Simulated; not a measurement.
# Nb wire along [111], 3 atoms a period: bands by functional and under strain

Aim: is the Nb wire along [111], 3 atoms a period a metal or a semiconductor?

Program: an electronic-structure code. Level of theory: DFT PBE, plane waves, PAW; relaxation of a wire's period, in the first sound run; inputs show where later runs differ. Results are calculated unless marked as measured.

**1. Set-up**

The cell holds 3 atoms: 3 Nb. Cell: a = 9.141 Å, b = 9.503 Å, c = 2.867 Å, α = 90.0°, β = 90.0°, γ = 90.0°. Vacuum lies along a and b. The structure's axis is c.

**2. Relaxation of atoms and period**

Band widths follow the bond lengths, so the wire is relaxed first. The atoms and the third cell vector are free; the box across stays fixed as vacuum. A Fermi-Dirac smearing is set since the result may be a metal. The pressure printed is a third of the stress's trace over the whole box, vacuum included; only the stress along the axis is relaxed.

input.yaml

```yaml
crystal:
  lattice:
    - [9.141, 0.0, 0.0]
    - [0.0, 9.503, 0.0]
    - [0.0, 0.0, 2.8665440865]
  atoms:
    - { symbol: Nb, position: [0.371950552, 0.357781753, 0.0] }
    - { symbol: Nb, position: [0.371950552, 0.642176542, 0.333333333] }
    - { symbol: Nb, position: [0.627997314, 0.499979148, 0.666666667] }
kpoints:
  mp_grid: { grid: [1, 1, 28] }
scf:
  occupations: { method: fermi_dirac, width: 0.05 }
hamiltonian:
  xc: pbe
relax:
  cell: { fix: [a, b, alpha, beta, gamma] }
  max_steps: 60
```

The run is started by

```console
$ dft run input.yaml --threads 8 --pin off --max-ram 16384MiB --backend cpu --events-out ev --progress --plain --runs-dir out
```

Numbers of over 12 decimals in the logs are rounded to 6 here.

What it wrote:

```text
Engine: dft, x86_64-unknown-linux-gnu
Pseudopotentials: kind: paw
Pseudopotential: Nb, paw, valence charge 13, recommended cutoff 420 eV (normal), Nb.paw
Functional definition: PBE
  parameter kappa = 0.804
  parameter beta = 0.066725
  exchange = pbe_x(kappa = kappa, mu = beta*pi^2/3)
  correlation = pbe_c(beta = beta)
Crystal: 3 atoms, lattice volume = 249.008 Å³
Basis set: ecut = 420 eV, 4873 PW (Γ), exchange–correlation on 128×128×40 points (8 copies of the dense FFT grid, shifted against one another)
Bands: 24, of which v1, the nominal top of the filled ones, is band 20 counted from 1 (19 counted from 0)
Symmetry: 2 space group operations
Space group: P2 (ITA 3), of the structure as read, at distance tolerance 6.3e-5 Å
k-points: 15 of 28
Non-local potential: Nb, projectors of the file, l = 0: 3, l = 1: 2, l = 2: 2, l = 3: 1
PAW form: soft (Blöchl's): semilocal exchange-correlation on the pseudo side does not see the compensation charge
PAW one-centre angular grid: Nb, 590 points (default); XC on 64 Gauss nodes
Initial density: superposition of atomic densities (neutral atoms: chi_scale 0, normalization atom), corrected by the library's trained network
Initial wavefunctions: pseudopotential atomic-orbital guess
Functional: x = pbe(κ = 0.804, μ = 0.219515), c = pbe(β = 0.066725)
SCF iter   1: F=—  HF=-13648.996126 eV  |F-HF|=—  |Δ(HF+E_count)|=         —  Δρ=6.78e-3  dr2=3.75e-1  ethr=1.77e-3  ⟨swp⟩=5.8  Hψ=1540  notcnv=0
preconditioner: auto → LDOS  [metal: Δε(μ)=0.073 eV  Ē_g=2.046 eV  σ=0.050 eV  W_gap=0.35  n_scr=26 (ndim 8)  ℏωp=9.1 eV  f_vac=0.528  D(μ)=5.62/eV (n_scr^D=26)  β→1.0]
SCF iter   2: F=—  HF=-13648.975847 eV  |F-HF|=—  |Δ(HF+E_count)|=   2.03e-2  Δρ=4.50e-3  dr2=1.20e-1  ethr=9.62e-4  ⟨swp⟩=2.3  Hψ=565  notcnv=0
SCF iter   3: F=—  HF=-13648.967458 eV  |F-HF|=—  |Δ(HF+E_count)|=   8.39e-3  Δρ=1.04e-3  dr2=1.35e-2  ethr=3.09e-4  ⟨swp⟩=2.1  Hψ=473  notcnv=0
SCF iter   4: F=—  HF=-13648.967326 eV  |F-HF|=—  |Δ(HF+E_count)|=   1.32e-4  Δρ=4.46e-4  dr2=9.66e-4  ethr=3.47e-5  ⟨swp⟩=1.7  Hψ=409  notcnv=0
SCF iter   5: F=—  HF=-13648.967187 eV  |F-HF|=—  |Δ(HF+E_count)|=   1.39e-4  Δρ=1.05e-4  dr2=9.39e-5  ethr=2.48e-6  ⟨swp⟩=2.0  Hψ=460  notcnv=0
SCF iter   6: F=—  HF=-13648.967345 eV  |F-HF|=—  |Δ(HF+E_count)|=   1.58e-4  Δρ=4.41e-5  dr2=1.77e-5  ethr=2.41e-7  ⟨swp⟩=2.1  Hψ=489  notcnv=0
SCF iter   7: F=—  HF=-13648.967345 eV  |F-HF|=—  |Δ(HF+E_count)|=   2.47e-7  Δρ=1.61e-5  dr2=2.12e-6  ethr=4.53e-8  ⟨swp⟩=2.0  Hψ=473  notcnv=0
SCF iter   8: F=—  HF=-13648.967345 eV  |F-HF|=—  |Δ(HF+E_count)|=   2.48e-7  Δρ=6.08e-6  dr2=1.67e-7  ethr=5.45e-9  ⟨swp⟩=2.3  Hψ=558  notcnv=0
SCF iter   9: F=-13648.967345 eV  HF=-13648.967345 eV  |F-HF|=2.46e-9  |Δ(HF+E_count)|=   6.63e-8  Δρ=1.61e-6  dr2=1.12e-8  ethr=2.56e-10  ⟨swp⟩=5.0  Hψ=1225  notcnv=0
SCF 1 converged in 9 iterations: F = -13648.967345 eV  dr2 = 1.12e-8
  greatest PAW one-centre occupation: 0.998 electrons in one spin orbital (limit 2), on the Nb atom at site 2 (counted from 0), in its partial waves of l = 0
relax step   1: F+E_penalty+E_count = -13648.96734495 eV  Δ(F+E_penalty+E_count) = +0.000e0 eV  max|allowed force component| = 3.001e0 eV/Å  Δτ_max = 0.0000 Å  P = -5.496 GPa  Ω = 249.008 Å³  fix = [a, b, alpha, beta, gamma]  reactions: a -4.517, b -4.486 GPa; alpha -0.001 GPa/rad  (9 SCF iters, dr2 threshold 1.00e-7 eV, accepted)
Crystal: 3 atoms, lattice volume = 243.335 Å³
Basis set: ecut = 420 eV, 4765 PW (Γ), exchange–correlation on 128×128×40 points (8 copies of the dense FFT grid, shifted against one another)
Initial density: handed on by an earlier stage of this run
Initial wavefunctions: those handed on with the density
iter 1 solved again at ethr=3.03e-3 eV; its pass at ethr=3.10e-3 eV (dr2=1.18e0 eV) is discarded
SCF iter   1: F=—  HF=-13650.381071 eV  |F-HF|=—  |Δ(HF+E_count)|=         —  Δρ=1.80e-2  dr2=1.20e0  ethr=3.03e-3  ⟨swp⟩=1.0  Hψ=2462  notcnv=0
preconditioner: auto → LDOS  [metal: Δε(μ)=0.027 eV  Ē_g=2.676 eV  σ=0.050 eV  W_gap=0.13  n_scr=26 (ndim 8)  ℏωp=9.2 eV  f_vac=0.565  D(μ)=3.92/eV (n_scr^D=20)  β→1.0]
SCF iter   2: F=—  HF=-13650.459237 eV  |F-HF|=—  |Δ(HF+E_count)|=   7.82e-2  Δρ=1.24e-2  dr2=1.54e0  ethr=3.03e-3  ⟨swp⟩=3.7  Hψ=839  notcnv=0
SCF iter   3: F=—  HF=-13650.217631 eV  |F-HF|=—  |Δ(HF+E_count)|=   2.42e-1  Δρ=3.09e-3  dr2=6.23e-2  ethr=3.03e-3  ⟨swp⟩=2.3  Hψ=667  notcnv=0
SCF iter   4: F=—  HF=-13650.210252 eV  |F-HF|=—  |Δ(HF+E_count)|=   7.38e-3  Δρ=7.40e-4  dr2=1.59e-3  ethr=1.60e-4  ⟨swp⟩=2.1  Hψ=582  notcnv=0
SCF iter   5: F=—  HF=-13650.211079 eV  |F-HF|=—  |Δ(HF+E_count)|=   8.27e-4  Δρ=2.08e-4  dr2=1.05e-4  ethr=4.09e-6  ⟨swp⟩=2.2  Hψ=591  notcnv=0
SCF iter   6: F=—  HF=-13650.211402 eV  |F-HF|=—  |Δ(HF+E_count)|=   3.24e-4  Δρ=4.68e-5  dr2=1.00e-5  ethr=2.70e-7  ⟨swp⟩=2.7  Hψ=658  notcnv=0
SCF iter   7: F=—  HF=-13650.211404 eV  |F-HF|=—  |Δ(HF+E_count)|=   2.07e-6  Δρ=1.54e-5  dr2=2.14e-6  ethr=2.56e-8  ⟨swp⟩=2.0  Hψ=474  notcnv=0
SCF iter   8: F=-13650.211404 eV  HF=-13650.211404 eV  |F-HF|=4.88e-8  |Δ(HF+E_count)|=   2.19e-7  Δρ=4.45e-6  dr2=1.40e-7  ethr=7.69e-10  ⟨swp⟩=3.3  Hψ=1475  notcnv=0
SCF 2 converged in 8 iterations: F = -13650.211404 eV  dr2 = 1.40e-7
relax step   2: F+E_penalty+E_count = -13650.21140434 eV  Δ(F+E_penalty+E_count) = -1.244e0 eV  max|allowed force component| = 4.014e-2 eV/Å  Δτ_max = 0.1943 Å  P = -0.799 GPa  Ω = 243.335 Å³  energy of the carried Pulay correction = +2.107e-4 eV  fix = [a, b, alpha, beta, gamma]  reactions: a -0.001, b -0.048 GPa; alpha -0.061 GPa/rad  (8 SCF iters, dr2 threshold 3.00e-7 eV, accepted)
Crystal: 3 atoms, lattice volume = 234.221 Å³
Basis set: ecut = 420 eV, 4629 PW (Γ), exchange–correlation on 128×128×40 points (8 copies of the dense FFT grid, shifted against one another)
iter 1 solved again at ethr=8.66e-5 eV; its pass at ethr=3.10e-3 eV (dr2=3.38e-2 eV) is discarded
SCF iter   1: F=—  HF=-13650.321866 eV  |F-HF|=—  |Δ(HF+E_count)|=         —  Δρ=3.74e-3  dr2=3.60e-2  ethr=8.66e-5  ⟨swp⟩=1.6  Hψ=2448  notcnv=0
preconditioner: auto → LDOS  [metal: Δε(μ)=0.029 eV  Ē_g=2.648 eV  σ=0.050 eV  W_gap=0.15  n_scr=26 (ndim 8)  ℏωp=9.4 eV  f_vac=0.559  D(μ)=4.28/eV (n_scr^D=20)  β→1.0]
SCF iter   2: F=—  HF=-13650.314427 eV  |F-HF|=—  |Δ(HF+E_count)|=   7.44e-3  Δρ=1.89e-3  dr2=7.97e-3  ethr=8.66e-5  ⟨swp⟩=2.3  Hψ=702  notcnv=0
SCF iter   3: F=—  HF=-13650.312534 eV  |F-HF|=—  |Δ(HF+E_count)|=   1.89e-3  Δρ=4.64e-4  dr2=1.01e-3  ethr=2.04e-5  ⟨swp⟩=2.3  Hψ=680  notcnv=0
SCF iter   4: F=—  HF=-13650.312421 eV  |F-HF|=—  |Δ(HF+E_count)|=   1.13e-4  Δρ=1.99e-4  dr2=5.56e-4  ethr=2.60e-6  ⟨swp⟩=2.3  Hψ=614  notcnv=0
SCF iter   5: F=—  HF=-13650.312355 eV  |F-HF|=—  |Δ(HF+E_count)|=   6.56e-5  Δρ=6.79e-5  dr2=6.68e-5  ethr=1.43e-6  ⟨swp⟩=1.9  Hψ=455  notcnv=0
SCF iter   6: F=—  HF=-13650.312494 eV  |F-HF|=—  |Δ(HF+E_count)|=   1.39e-4  Δρ=2.51e-5  dr2=5.61e-6  ethr=1.71e-7  ⟨swp⟩=2.0  Hψ=478  notcnv=0
SCF iter   7: F=—  HF=-13650.312494 eV  |F-HF|=—  |Δ(HF+E_count)|=   3.67e-7  Δρ=8.46e-6  dr2=5.20e-7  ethr=1.44e-8  ⟨swp⟩=2.4  Hψ=599  notcnv=0
SCF iter   8: F=-13650.312494 eV  HF=-13650.312494 eV  |F-HF|=1.47e-8  |Δ(HF+E_count)|=   8.40e-8  Δρ=3.14e-6  dr2=3.44e-8  ethr=7.69e-10  ⟨swp⟩=5.0  Hψ=1370  notcnv=0
SCF 3 converged in 8 iterations: F = -13650.312494 eV  dr2 = 3.44e-8
relax step   3: F+E_penalty+E_count = -13650.31249413 eV  Δ(F+E_penalty+E_count) = -1.011e-1 eV  max|allowed force component| = 6.197e-2 eV/Å  Δτ_max = 0.0248 Å  P = -0.258 GPa  Ω = 234.221 Å³  energy of the carried Pulay correction = +5.597e-4 eV  fix = [a, b, alpha, beta, gamma]  reactions: a +0.125, b +0.158 GPa; alpha -0.009 GPa/rad  (8 SCF iters, dr2 threshold 3.00e-7 eV, accepted)
[...]
relax step   4: F+E_penalty+E_count = -13650.30245771 eV  Δ(F+E_penalty+E_count) = +1.004e-2 eV  max|allowed force component| = 2.334e-1 eV/Å  Δτ_max = 0.0580 Å  P = +0.304 GPa  Ω = 224.755 Å³  energy of the carried Pulay correction = +9.363e-4 eV  fix = [a, b, alpha, beta, gamma]  (9 SCF iters, dr2 threshold 3.00e-7 eV, rejected (line search))
[...]
relax step   5: F+E_penalty+E_count = -13650.32470123 eV  Δ(F+E_penalty+E_count) = -1.221e-2 eV  max|allowed force component| = 1.491e-1 eV/Å  Δτ_max = 0.0324 Å  P = +0.046 GPa  Ω = 229.488 Å³  energy of the carried Pulay correction = +7.461e-4 eV  fix = [a, b, alpha, beta, gamma]  reactions: a -0.107, b +0.283 GPa; alpha -0.263 GPa/rad  (13 SCF iters, accepted)
[...]
relax step   6: F+E_penalty+E_count = -13650.33161421 eV  Δ(F+E_penalty+E_count) = -6.913e-3 eV  max|allowed force component| = 2.625e-2 eV/Å  Δτ_max = 0.0306 Å  P = +0.050 GPa  Ω = 229.243 Å³  energy of the carried Pulay correction = +7.559e-4 eV  fix = [a, b, alpha, beta, gamma]  reactions: a +0.047, b +0.089 GPa; alpha -0.035 GPa/rad  (7 SCF iters, dr2 threshold 3.00e-7 eV, accepted)
[...]
relax step   7: F+E_penalty+E_count = -13650.33172549 eV  Δ(F+E_penalty+E_count) = -1.113e-4 eV  max|allowed force component| = 2.660e-3 eV/Å  Δτ_max = 0.0036 Å  P = +0.052 GPa  Ω = 229.346 Å³  energy of the carried Pulay correction = +7.518e-4 eV  fix = [a, b, alpha, beta, gamma]  reactions: a +0.081, b +0.081 GPa; alpha -0.065 GPa/rad  (7 SCF iters, dr2 threshold 4.31e-8 eV, accepted)
Basis set: ecut = 420 eV, 4541 PW (Γ), exchange–correlation on 128×128×36 points (8 copies of the dense FFT grid, shifted against one another)
Initial wavefunctions: pseudopotential atomic-orbital guess (no wavefunctions were taken with the density)
iter 1 solved again at ethr=6.00e-7 eV; its pass at ethr=3.10e-3 eV (dr2=2.34e-4 eV) is discarded
SCF iter   1: F=—  HF=-13650.330810 eV  |F-HF|=—  |Δ(HF+E_count)|=         —  Δρ=6.78e-5  dr2=1.32e-6  ethr=6.00e-7  ⟨swp⟩=4.0  Hψ=2713  notcnv=0
preconditioner: auto → LDOS  [metal: Δε(μ)=0.045 eV  Ē_g=2.681 eV  σ=0.050 eV  W_gap=0.22  n_scr=26 (ndim 8)  ℏωp=9.5 eV  f_vac=0.558  D(μ)=4.37/eV (n_scr^D=20)  β→1.0]
SCF iter   2: F=—  HF=-13650.331082 eV  |F-HF|=—  |Δ(HF+E_count)|=   2.72e-4  Δρ=8.92e-6  dr2=3.01e-7  ethr=3.38e-9  ⟨swp⟩=2.9  Hψ=720  notcnv=0
SCF iter   3: F=—  HF=-13650.331082 eV  |F-HF|=—  |Δ(HF+E_count)|=   1.53e-8  Δρ=5.41e-6  dr2=2.90e-7  ethr=7.72e-10  ⟨swp⟩=2.3  Hψ=695  notcnv=0
SCF iter   4: F=—  HF=-13650.331082 eV  |F-HF|=—  |Δ(HF+E_count)|=   4.77e-8  Δρ=2.15e-6  dr2=2.85e-8  ethr=7.44e-10  ⟨swp⟩=2.0  Hψ=445  notcnv=0
SCF iter   5: F=—  HF=-13650.331082 eV  |F-HF|=—  |Δ(HF+E_count)|=   6.01e-9  Δρ=4.75e-7  dr2=1.85e-9  ethr=7.31e-11  ⟨swp⟩=2.1  Hψ=503  notcnv=0
SCF iter   6: F=—  HF=-13650.331082 eV  |F-HF|=—  |Δ(HF+E_count)|=  2.96e-10  Δρ=1.57e-7  dr2=2.17e-10  ethr=4.75e-12  ⟨swp⟩=2.5  Hψ=568  notcnv=0
SCF iter   7: F=—  HF=-13650.331082 eV  |F-HF|=—  |Δ(HF+E_count)|=  1.27e-11  Δρ=7.78e-8  dr2=7.91e-11  ethr=1.00e-12  ⟨swp⟩=2.0  Hψ=444  notcnv=0
SCF iter   8: F=-13650.331082 eV  HF=-13650.331082 eV  |F-HF|=7.28e-12  |Δ(HF+E_count)|=  3.64e-12  Δρ=2.26e-8  dr2=2.77e-12  ethr=1.00e-12  ⟨swp⟩=6.9  Hψ=1785  notcnv=0
SCF 8 converged in 8 iterations: F = -13650.331082 eV  dr2 = 2.77e-12
relax step   8: F+E_penalty+E_count = -13650.33108160 eV  Δ(F+E_penalty+E_count) = +6.439e-4 eV  max|allowed force component| = 2.379e-3 eV/Å  Δτ_max = 0.0000 Å  P = +0.053 GPa  Ω = 229.346 Å³  fix = [a, b, alpha, beta, gamma]  reactions: a +0.082, b +0.083 GPa; alpha -0.065 GPa/rad  stress off target by 7.54e-3 GPa on what of the cell is left free  SCF on the basis re-selected at this cell (its energy is not comparable with the rows above)  (8 SCF iters)
basis re-selected at this cell: Δ(F+E_penalty+E_count) = +6.439e-4 eV, ΔP = +0.000 GPa vs the last step (what re-selecting the basis moved, of the pressure what is left beyond the Pulay correction that the steps carried, after the strain that the cell walked since its last selection, with what the two solves' SCF thresholds leave and, on support functions, any second-order correction that the steps lacked; it is no measure of the basis error at this ecutwfc). The dense FFT grid was sized anew with the basis: this SCF ran on 64×64×18 points, the steps before it on 64×64×20, so part of this shift can come from that change (see relax.cell in the input reference). [rest of the remark cut]
SCF converged after 8 iterations
Free energy (F): -13650.331082 eV
Harris-Foulkes:  -13650.331082 eV  (|F-HF|=7.28e-12)
Internal energy: -13650.295125 eV  (E = F + TS)
E sigma→0 (E₀):  -13650.313103 eV
Entropy (-TS):   -0.035956 eV (-11.985 meV/atom)
Fermi energy:    1.669363 eV
--- Per-component energies (eV) ---
  E_band       = -840.420016
  E_kinetic    = 1185.523912
  E_local      = -10124.575478  (includes V_loc(G=0)·N_el)
  E_nonlocal   = 369.069859
  E_hartree    = 4344.367749
  E_xc         = -521.980626
  E_vxc        = -632.501653  (∫ρ·V_xc dr)
  E_paw        = -9222.919227  (= ΣΔE_a)
  E_vpaw       = -326.672143  (= ΣTr[D̂ρ^β])
  E_aug_tail   = 0.000021  (compensation charges beyond the density's cutoff)
  E_ewald      = 320.218665
  E_smearing   = -0.035956  (= −TS)
  E_closure    = -0.000000  (closes the sum)
  Σ components = -13650.331082   (vs F -13650.331082, Δ=0.00e0)
--- Forces (eV/Å), atoms counted from 1 ---
  atom   1  Nb     0.00118927     0.00224896     0.00119120
  atom   2  Nb     0.00118927    -0.00224896    -0.00119120
  atom   3  Nb    -0.00237872     0.00000000    -0.00000000
  max |Σ_I F_I| component: 1.76e-7 eV/Å
--- Stress (GPa, compression-positive) ---
        0.082458       0.000000       0.000000
        0.000000       0.082942       0.065460
        0.000000       0.065460      -0.007538
  P = ⅓ Tr σ = 0.0526 GPa (0.526 kbar)
--- Relaxed structure (7 steps of the walk, 6 accepted, 1 SCFs on fresh bases) ---
  F+E_penalty+E_count = -13650.33108160 eV   max|allowed force component| = 2.379e-3 eV/Å   (the final SCF, on the basis selected at the relaxed cell)
  cell:  # Å, volume = 229.3462 Å³
    - [9.141, 0, 0]
    - [0, 9.503, 0]
    - [0, 0, 2.640201]
  atoms:
    - { symbol: Nb, position: [0.380543, 0.372410, 0.00180449] }
    - { symbol: Nb, position: [0.380543, 0.627549, 0.331529] }
    - { symbol: Nb, position: [0.610813, 0.499979, 0.666667] }
```

It took 18 s on 8 threads of Intel Xeon Platinum 8175M at 2.50GHz (Skylake/Cascade Lake), shared host; peak memory 0.7 GiB; 96 s of CPU time.

The steps of the relaxation:

```csv
step,energy less that of the first step (eV),largest force component (eV/Å),pressure (GPa),volume (Å³)
1,0.0000,3.0007,-5.50,249.01
2,-1.2441,0.0401,-0.80,243.33
3,-1.3451,0.0620,-0.26,234.22
4,-1.3351,0.2334,0.30,224.75
5,-1.3574,0.1491,0.05,229.49
6,-1.3643,0.0263,0.05,229.24
7,-1.3644,0.0027,0.05,229.35
8*,-1.3637,0.0024,0.05,229.35
```

Relaxation steps marked * repeat the geometry before them on a plane-wave basis chosen anew for their cell, so energy and pressure can jump there. Relaxation step 4 was tried and not accepted.

Forces are held to the 2 operations that the run works with; a distortion that breaks them can't arise in this run.

```csv
cell as run,before,after,change
c (Å),2.867,2.640,-7.9 %
```

The atoms that moved most (Å, along periodic axes as changes of fractional coordinates times the final cell, across vacuum about the mean position):

```csv
atom,dx,dy,dz,length
Nb1,0.079,0.139,0.005,0.160
Nb2,0.079,-0.139,-0.005,0.160
Nb3,-0.157,0.000,0.000,0.157
```

Final coordinates:

```xyz
3
Lattice="9.1410 0.0000 0.0000 0.0000 9.5030 0.0000 0.0000 0.0000 2.6402" Properties=species:S:1:pos:R:3
Nb    3.4785    3.5390    0.0048
Nb    3.4785    5.9636    0.8753
Nb    5.5834    4.7513    1.7601
```

Numbers from this step:

- energy at zero smearing: -13650.3131 eV
- cell length along the wire: 2.640 Å

The cell's length comes to 2.640 Å with spin left out.

(Part 1 of 3 ends here.)

[Logs are printed without paths, hosts, clocks, repeated set-up lines and the standing remarks that a program may print on its own settings, such as how far it seeks lower states.]

[Hosts, paths, dates, database ids (printed as entryN), source tags and the programs' standing remarks are cut or masked in the printed files.]
